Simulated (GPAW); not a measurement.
# Calculated records

## Ballistic transport through a Au chain with an Fe atom bridging one bond, from relaxation to T(E)

The cell holds 13 atoms: 12 Au and 1 Fe. Cell: a = 9.000 Å, b = 9.000 Å, c = 31.400 Å, α = 90.0°, β = 90.0°, γ = 90.0°. Regions: left lead, 6 atoms (6 Au); channel, 1 atom (1 Fe); right lead, 6 atoms (6 Au). Vacuum lies along a and b. The structure is stacked along c, and the current runs across the ab planes.

- method: GPAW LCAO, PAW setups; Landauer transmission from Green's functions with principal layers (ASE), zero bias (and 2 further levels or steps)
- program: GPAW 26.7.0
- settings of one run: DZP basis, PBE, grid spacing 0.18 Å, smearing width 0.1 eV, energies (-2, 2, 0.025) eV, broadening 0.0001 eV, 1×1×3 SCF mesh, 15 k-points along the leads, period 7.8 Å, temperature 300 K, bias (0.1, 0.2, 0.5, 1, 1.5, 2) V, collinear spin, starting moments on Fe, summing to 3 μB
- cost: 7 runs, 19 min in all on 1 thread of Arm Neoverse V1, shared host (the runs of this entry)
- notes: The leads kept an estimated spacing and the cell its length, so the junction may be under some tension or compression. The geometry comes from the orbital basis, which tends to overbind, and kept the symmetry of the start, so a structure of lower symmetry may lie lower. Spin-orbit coupling is left out, which matters for the heavy atoms here. The currents use the zero-bias T(E) throughout, which holds only while the bias is small against the distance to the nearest feature. One magnetic start was tried; another order may lie lower. Within about eight thermal energies of the Fermi level ln T(E) bends sharply from one computed energy to the next, or the lead’s channel count changes, so the thermal averages, above all the thermopower, rest on an interpolation that may be rough.
- conductance: 0.799 G₀
- transmission at the Fermi level, mean of the spins: 0.832

In the dzp basis the junction conducts 0.799 G₀ at 300 K, with T = 0.832 as the mean of the two spins at the Fermi level; no smaller basis tried comes within 10 % of that conductance. Relaxation moved atoms by up to 0.074 Å and took the conductance from 0.861 to 0.799 G₀, as a ratio a smaller change than the step from dzp to the minimal basis.

[Hosts, paths, dates, database ids (printed as entryN), source tags and the programs' standing remarks are cut or masked in the printed files.]
